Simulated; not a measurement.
Computed results, one entry a study. Some values are withheld and marked by numbers in brackets.

**CsPbBr3 (model cell, started as cubic perovskite with Pb in the octahedra): phonons and vibrational spectra**

Symmetry: Pm-3m, No. 221, cubic system. The conventional cell has a = 5.871 Å, b = 5.871 Å, c = 5.871 Å, α = 90.00°, β = 90.00°, γ = 90.00°. Cs has 12 Br at 4.15 Å nearest. Nearest to Pb lie 6 Br at 2.94 Å. Br has 2 Pb at 2.94 Å and 4 Cs at 4.15 Å nearest. Farther neighbours and most contacts between anions are not listed.

```xyz
5
Lattice="5.8712 0.0000 0.0000 0.0000 5.8712 0.0000 0.0000 0.0000 5.8712" Properties=species:S:1:pos:R:3 pbc="T T T"
Cs    0.0000    0.0000    0.0000
Pb    2.9356    2.9356    2.9356
Br    2.9356    2.9356    0.0000
Br    2.9356    0.0000    2.9356
Br    0.0000    2.9356    2.9356
```

* method: DFT PBEsol, scalar-relativistic, plane waves, PAW; PAW set soft_1
* program: unnamed code
* settings of one run: cutoff 420 eV, 10×10×10 k-mesh, 2×2×2 q-mesh, fixed occupations, PAW set soft 1
* cost: 2 runs, 6.8 min in all on 8 threads of Arm Neoverse V2, shared host (the runs of this entry)
* notes: In doubt: the program warns that the response may not be converged on this k-mesh (in some of the runs), which bears on the force constants and all frequencies. The program’s warnings: vibrations at or below zero. Spin-orbit coupling is left out, which can matter for the heavy elements here. The PAW files were made for PBE and serve the other functionals too. The starting cell was built on a prototype and not taken from a measurement, so the phase need not exist. These are harmonic frequencies at zero temperature: anharmonic shifts, linewidths and thermal expansion are left out.
* space group (within 0.01 Å): Pm-3m
* volume per atom: 40.5 Å³
* gap on the k-mesh: 1.44 eV
* highest optical mode at the zone centre (no LO-TO term): [1]
* top of the zone-centre spectrum with the field: 161 cm⁻¹
* lowest optical zone-centre mode: -17.3 cm⁻¹
* lowest mode on the q mesh (acoustic modes at Γ apart): -30.9 cm⁻¹
* highest frequency on the path or at a solved wavevector: 167 cm⁻¹
* imaginary modes on the 2×2×2 q mesh: yes

Q: Give the missing entries.

[1] highest optical mode at the zone centre (no LO-TO term) (CsPbBr3 (model cell, started as cubic perovskite with Pb in the octahedra)): 100 cm⁻¹. Without the field, the optical modes at Γ span -17 to 100 cm⁻¹ (negative means imaginary).

[Logs are printed without paths, hosts, clocks, repeated set-up lines and the standing remarks that a program may print on its own settings, such as how far it seeks lower states.]

[Hosts, paths, dates, database ids (printed as entryN), source tags and the programs' standing remarks are cut or masked in the printed files.]
